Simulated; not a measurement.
**A faulty run on wurtzite SiC, size series (36 atoms)**

Program: an electronic-structure code. The cell: 18 Si and 18 C.

input.yaml reads:

```yaml
crystal:
  lattice:
    - [9.228, 0.0, 0.0]
    - [-4.614, 7.99168, 0.0]
    - [0.0, 0.0, 5.048]
  atoms:
    - { symbol: Si, position: [0.0, 0.0, 0.0] }
    - { symbol: C, position: [0.11111, 0.22222, 0.125] }
    - { symbol: Si, position: [0.11111, 0.22222, 0.5] }
    - { symbol: C, position: [0.0, 0.0, 0.625] }
    - { symbol: Si, position: [0.0, 0.33333, 0.0] }
    - { symbol: C, position: [0.11111, 0.55556, 0.125] }
    - { symbol: Si, position: [0.11111, 0.55556, 0.5] }
    - { symbol: C, position: [0.0, 0.33333, 0.625] }
    - { symbol: Si, position: [0.0, 0.66667, 0.0] }
    - { symbol: C, position: [0.11111, 0.88889, 0.125] }
    - { symbol: Si, position: [0.11111, 0.88889, 0.5] }
    - { symbol: C, position: [0.0, 0.66667, 0.625] }
    - { symbol: Si, position: [0.33333, 0.0, 0.0] }
    - { symbol: C, position: [0.44444, 0.22222, 0.125] }
    - { symbol: Si, position: [0.44444, 0.22222, 0.5] }
    - { symbol: C, position: [0.33333, 0.0, 0.625] }
    - { symbol: Si, position: [0.33333, 0.33333, 0.0] }
    - { symbol: C, position: [0.44444, 0.55556, 0.125] }
    [... 12 atom lines left out ...]
    - { symbol: Si, position: [0.77778, 0.55556, 0.5] }
    - { symbol: C, position: [0.66667, 0.33333, 0.625] }
    - { symbol: Si, position: [0.66667, 0.66667, 0.0] }
    - { symbol: C, position: [0.77778, 0.88889, 0.125] }
    - { symbol: Si, position: [0.77778, 0.88889, 0.5] }
    - { symbol: C, position: [0.66667, 0.66667, 0.625] }
kpoints:
  mp_grid: { grid: [2, 1, 1] }
hamiltonian:
  xc: hse06
scf:
  occupations: { method: fixed }
  eigensolver: { kind: { support_functions: { accuracy: low } } }
  max_iter: 50
output:
  forces: true
```

Command:

```sh
dft run input.yaml --threads 4 --pin off --max-ram 8192MiB --backend cpu --events-out ev --progress --plain --runs-dir out
```

What it wrote:

```text
Error: scf.eigensolver.kind.support_functions with hamiltonian.xc: <hybrid> without kpoints.mp_grid.grid: [1, 1, 1] (or any other sampling of one point, a kspacing among them) — on support functions exact exchange is summed at the zone centre alone; use one point without a shift, or scf.eigensolver.kind: auto
```

It took 0.03 s on 4 threads of Arm Neoverse V1, shared host; peak memory 0.03 GiB.

What is at fault here, and what would mend it?

A hybrid on a k-mesh with support functions: hamiltonian.xc = "hse06", kpoints.mp_grid.grid = [2, 1, 1] and support_functions.accuracy = "low".

The fix is to run the hybrid at Γ alone.

The program refused it before any cycle.

[Logs are printed without paths, hosts, clocks, repeated set-up lines and the standing remarks that a program may print on its own settings, such as how far it seeks lower states.]

[Hosts, paths, dates, database ids (printed as entryN), source tags and the programs' standing remarks are cut or masked in the printed files.]
